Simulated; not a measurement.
# What other settings do to the phonons of SnSe2 monolayer (1T), part 2 of 2

Wanted: the effect of changed and faulty phonon settings on SnSe2 monolayer (1T).

DFT PBEsol, scalar-relativistic, plane waves, PAW; PAW set soft_1.

So far, highest frequency on the path or at a solved wavevector (cm⁻¹): step 3 (phonons on a q mesh) 258.

## 5. Test: Gaussian smearing 0.01 eV

The change under test: Gaussian smearing 0.01 eV. Smearing changes how the states near the Fermi level or the gap screen a displacement. Against the base run the input also has a 2×2×1 q mesh, no typed dielectric and Born tensors and a 10×10×1 k mesh.

This step: DFT PBEsol, scalar-relativistic, plane waves, PAW; PAW set soft_1.

input.yaml reads:

```yaml
crystal:
  lattice:
    - [3.8021163291, 0.0, 0.0]
    - [-1.9010581645, 3.2927293291, 0.0]
    - [0.0, 0.0, 29.9272]
  atoms:
    - { symbol: Sn, position: [0.0, 0.0, 0.3341441899] }
    - { symbol: Se, position: [0.3333333333, 0.6666666667, 0.3871613955] }
    - { symbol: Se, position: [0.6666666667, 0.3333333333, 0.2811269843] }
  periodic: [true, true, false]
kpoints:
  mp_grid: { grid: [10, 10, 1] }
hamiltonian:
  xc: pbesol
  pseudopotentials: { kind: paw, paw: { folder: soft_1 }, xc_functional: pbe }
scf:
  occupations: { method: gaussian, width: 0.01 }
output:
  eigenvalues: true
phonons:
  method: dfpt
  qmesh: [2, 2, 1]
  temperatures: { t_max: 1000, t_step: 50 }
  qpath:
    path:
      - [0.0, 0.0, 0.0]
      - [0.5, 0.0, 0.0]
      - [0.33333333, 0.33333333, 0.0]
      - [0.0, 0.0, 0.0]
    npoints: 10
```

Run with:

```bash
dft run input.yaml --threads 8 --pin off --max-ram 16384MiB --backend cpu --events-out ev --progress --plain --runs-dir out
```

Numbers of over 12 decimals in the logs are rounded to 6 here.

What it wrote:

```text
[...]
Crystal: 3 atoms, lattice volume = 374.669 Å³
Basis set: ecut = 420 eV, 7301 PW (Γ), exchange–correlation on 54×54×432 points (8 copies of the dense FFT grid, shifted against one another)
Bands: 28, of which v1, the nominal top of the filled ones, is band 23 counted from 1 (22 counted from 0)
Symmetry: 12 space group operations
k-points: 14 of 100 (irreducible under 6 space group operations, time reversal used)
[...]
SCF iter  11: F=-16799.249713 eV  HF=-16799.249713 eV  |F-HF|=2.18e-11  |Δ(HF+E_count)|=  7.28e-12  Δρ=1.45e-8  dr2=8.84e-13  ethr=1.00e-12  ⟨swp⟩=18.3  Hψ=2461  notcnv=0
SCF 1 converged in 11 iterations: F = -16799.249713 eV  dr2 = 8.84e-13
[...]
WARN: eigensolver did not converge in 8 slots of this pass, the one above among them; of largest residual over every band (k=0): 1 band(s) unlocked (lowest unlocked band 27, counted from 0; max residual 1.99e-3 eV among the unlocked bands, 1.99e-3 eV over every band); of lowest unlocked band (k=0): band 27
[...]
SCF converged after 11 iterations
Free energy (F): -16799.249713 eV
[...]
Internal energy: -16799.249713 eV  (E = F + TS)
E sigma→0 (E₀):  -16799.249713 eV
Fermi energy:    -5.612193 eV
[...]
--- Band table (eV; the first three rows and the last of 14) ---
  k-point 0: bands = [... 19 lower, -6.4660, -6.4660, -6.0601, -6.0601, -4.3551, -2.9476, -1.3744, -1.3744, ... 1 higher]
  k-point 1: bands = [... 19 lower, -7.1398, -6.7908, -6.5938, -5.9845, -3.8480, -2.3644, -1.5381 (-1.5381°), -1.1359, ... 1 higher]
  k-point 2: bands = [... 19 lower, -7.5772, -7.3349, -6.9640, -6.0281, -3.8221, -2.0526, -0.7341 (-0.7341°), -0.6419, ... 1 higher]
  k-point 13: bands = [... 19 lower, -9.7004, -9.1418, -7.0658, -6.7424, -4.1486, -0.9541, -0.5949, 0.5757, ... 1 higher]
  ° read free of the cell's end (the report's vacuum.weakly_bound_levels)
[...]
ASR residual: 4.817e-5 → 0.000e0 eV/Å²; symmetrization residual: 3.182e-5 eV/Å²
[...]
ASR residual per site (eV/Å²): 4.82e-5 2.43e-6 1.06e-5
  Γ frequencies (cm⁻¹): 0.00 0.00 0.00 108.88 108.88 146.83 146.83 184.27 257.94
--- Phonons (arbitrary-q DFPT): 2 irreducible q on the 2×2×1 mesh ---
[...]
interpolated dispersion: 31 rows × 9 modes
[...]
```

It took 56 s on 8 threads of Arm Neoverse V2, shared host; peak memory 1.8 GiB; 7 min of CPU time.

Numbers from this step:

```
gap on the k-mesh                                       : 0.7444 eV
sum-rule residual before enforcement                    : 4.82e-5 eV/Å²
lowest frequency on the path                            : -20.31 cm⁻¹
highest frequency on the path or at a solved wavevector : 257.9 cm⁻¹
highest optical mode at the zone centre (no LO-TO term) : 257.9 cm⁻¹
lowest optical zone-centre mode                         : 108.9 cm⁻¹
lowest mode on the q mesh (acoustic modes at Γ apart)   : 55.68 cm⁻¹
```

Frequencies (cm⁻¹) solved at each irreducible wavevector; negative means imaginary. Frequencies by wavevector, by row:

| q in reciprocal lattice units | star | mode 1 | mode 2 | mode 3 | mode 4 | mode 5 | mode 6 | mode 7 | mode 8 | mode 9 |
| --- | --- | --- | --- | --- | --- | --- | --- | --- | --- | --- |
| 0 0 0 | 1 | 0 | 0 | 0 | 108.9 | 108.9 | 146.8 | 146.8 | 184.3 | 257.9 |
| 0 -0.5 0 | 3 | 55.7 | 69.3 | 100.7 | 127.4 | 143.4 | 154 | 172.4 | 173.4 | 222 |

Without the LO-TO term. Patterns of degenerate modes are one choice out of their space. The modes at Γ (shares of kinetic energy by element, %):

| mode | frequency (cm⁻¹) | symmetry | Sn % | Se % |
| --- | --- | --- | --- | --- |
| 1 | 0.0 | acoustic | 43 | 57 |
| 2 | 0.0 | acoustic | 43 | 57 |
| 3 | 0.0 | acoustic | 43 | 57 |
| 4 | 108.9 | Eg | 0 | 100 |
| 5 | 108.9 | Eg | 0 | 100 |
| 6 | 146.8 | Eu | 57 | 43 |
| 7 | 146.8 | Eu | 57 | 43 |
| 8 | 184.3 | A1g | 0 | 100 |
| 9 | 257.9 | A2u | 57 | 43 |

With Gaussian smearing 0.01 eV the modes at Γ move by up to 0.2 cm⁻¹. The gap is many times the width, so the smearing changes the occupations by next to nothing.

## 6. Test: symmetry off

The change under test: symmetry off. The result should not change, only the cost. Against the base run the input also has no typed dielectric and Born tensors and no q mesh.

input.yaml, the sections that differ from step 5:

```yaml
crystal:
  lattice:
    - [3.8021163291, 0.0, 0.0]
    - [-1.9010581645, 3.2927293291, 0.0]
    - [0.0, 0.0, 29.9272]
  atoms:
    - { symbol: Sn, position: [0.0, 0.0, 0.3341441899] }
    - { symbol: Se, position: [0.3333333333, 0.6666666667, 0.3871613955] }
    - { symbol: Se, position: [0.6666666667, 0.3333333333, 0.2811269843] }
  symmetry: { detect: false }
  periodic: [true, true, false]
kpoints:
  mp_grid: { grid: [9, 9, 1] }
scf:
  occupations: { method: fixed }
phonons:
  method: dfpt
# hamiltonian, output: as in step 5
```

What it wrote:

```text
[...]
Crystal: 3 atoms, lattice volume = 374.669 Å³
Basis set: ecut = 420 eV, 7301 PW (Γ), exchange–correlation on 54×54×432 points (8 copies of the dense FFT grid, shifted against one another)
Bands: 28, of which v1, the nominal top of the filled ones, is band 23 counted from 1 (22 counted from 0)
Symmetry: 1 space group operations
k-points: 41 of 81 (time reversal used)
[...]
SCF iter  11: F=-16799.249206 eV  HF=-16799.249206 eV  |F-HF|=1.42e-10  |Δ(HF+E_count)|=  1.24e-10  Δρ=1.61e-7  dr2=6.75e-11  ethr=1.00e-12  ⟨swp⟩=26.6  Hψ=12122  notcnv=0
SCF 1 converged in 11 iterations: F = -16799.249206 eV  dr2 = 6.75e-11
[...]
SCF converged after 11 iterations
Free energy (F): -16799.249206 eV
[...]
Internal energy: -16799.249206 eV  (E = F + TS)
E sigma→0 (E₀):  -16799.249206 eV
Fermi energy:    -5.980532 eV
[...]
--- Band table (eV; the first three rows and the last of 41) ---
  k-point 0: bands = [... 19 lower, -6.4655, -6.4655, -6.0596, -6.0596, -4.3548, -2.9473, -1.3741, -1.3741, ... 1 higher]
  k-point 1: bands = [... 19 lower, -7.1337, -6.8477, -6.6929, -5.9805, -3.7873, -2.3040, -1.5030 (-1.5030°), -1.0856, ... 1 higher]
  k-point 2: bands = [... 19 lower, -7.7583, -7.4534, -6.9297, -6.0548, -3.9514, -1.9812, -0.5953 (-0.5953°), -0.5417, ... 1 higher]
  k-point 40: bands = [... 19 lower, -8.7469, -8.2904, -6.8970, -6.4976, -4.5288, -1.3380, -0.7530, -0.3198, ... 1 higher]
  ° read free of the cell's end (the report's vacuum.weakly_bound_levels)
[...]
k mesh reduced under 1 symmetry operation, with k and −k counted as one. Each operation leaves every solved perturbation unchanged. A smaller set is not used because the run's symmetry group and k mesh have no further operation
  ASR residual: 1.096e-4 → 0.000e0 eV/Å²; symmetrization residual: 2.384e-5 eV/Å²
  ASR residual per site (eV/Å²): 5.00e-5 7.20e-5 1.10e-4
  Γ frequencies (cm⁻¹): 0.00 0.00 0.00 108.72 108.72 146.83 146.83 184.28 257.99
  non-analytic LO–TO correction: not included (Born effective charges unavailable; polar crystals: no LO–TO splitting at Γ)
```

It took 55 s on 8 threads; peak memory 1.9 GiB; 6.7 min of CPU time.

Numbers from this step:

```yaml
gap_on_the_k_mesh: 0.7997 eV
sum_rule_residual_before_enforcement: 1.10e-4 eV/Å²
highest_optical_mode_at_the_zone_centre_no_lo_to_term: 258.0 cm⁻¹
lowest_optical_zone_centre_mode: 108.7 cm⁻¹
```

Without the LO-TO term. Patterns of degenerate modes are one choice out of their space. Modes at Γ, with each element's share of the kinetic energy:

| mode | frequency (cm⁻¹) | symmetry | Sn % | Se % |
| --- | --- | --- | --- | --- |
| 1 | 0.0 | acoustic | 43 | 57 |
| 2 | 0.0 | acoustic | 43 | 57 |
| 3 | 0.0 | acoustic | 43 | 57 |
| 4 | 108.7 | Eg | 0 | 100 |
| 5 | 108.7 | Eg | 0 | 100 |
| 6 | 146.8 | Eu | 57 | 43 |
| 7 | 146.8 | Eu | 57 | 43 |
| 8 | 184.3 | A1g | 0 | 100 |
| 9 | 258.0 | A2u | 57 | 43 |

With symmetry off the modes at Γ move by less than 0.1 cm⁻¹.

## 7. What came out

* highest optical mode at the zone centre (no LO-TO term), base: 258 cm⁻¹
* lowest optical zone-centre mode, base: 109 cm⁻¹
* highest optical mode at the zone centre (no LO-TO term), Gaussian smearing 0.01 eV: 258 cm⁻¹
* lowest optical zone-centre mode, Gaussian smearing 0.01 eV: 109 cm⁻¹
* highest optical mode at the zone centre (no LO-TO term), symmetry off: 258 cm⁻¹
* lowest optical zone-centre mode, symmetry off: 109 cm⁻¹

**Reading.** With Raman on, field off the run was refused at the start: Raman tensors without the field response. With Gaussian smearing 0.01 eV the modes at Γ move by up to 0.2 cm⁻¹. The gap is many times the width, so the smearing changes the occupations by next to nothing. With symmetry off the modes at Γ move by less than 0.1 cm⁻¹. In a sheet or slab the interpolated bending branch near Γ is rough, since the rotational sum rule isn't imposed. Dielectric tensors refer to the cell with its vacuum. Spin-orbit coupling is left out, which can matter for the heavy elements here. The PAW files were made for PBE and serve the other functionals too. The starting cell was built on a prototype and not taken from a measurement. These are harmonic frequencies at zero temperature: anharmonic shifts, linewidths and thermal expansion are left out.

[Logs are printed without paths, hosts, clocks, repeated set-up lines and the standing remarks that a program may print on its own settings, such as how far it seeks lower states.]

[Hosts, paths, dates, database ids (printed as entryN), source tags and the programs' standing remarks are cut or masked in the printed files.]
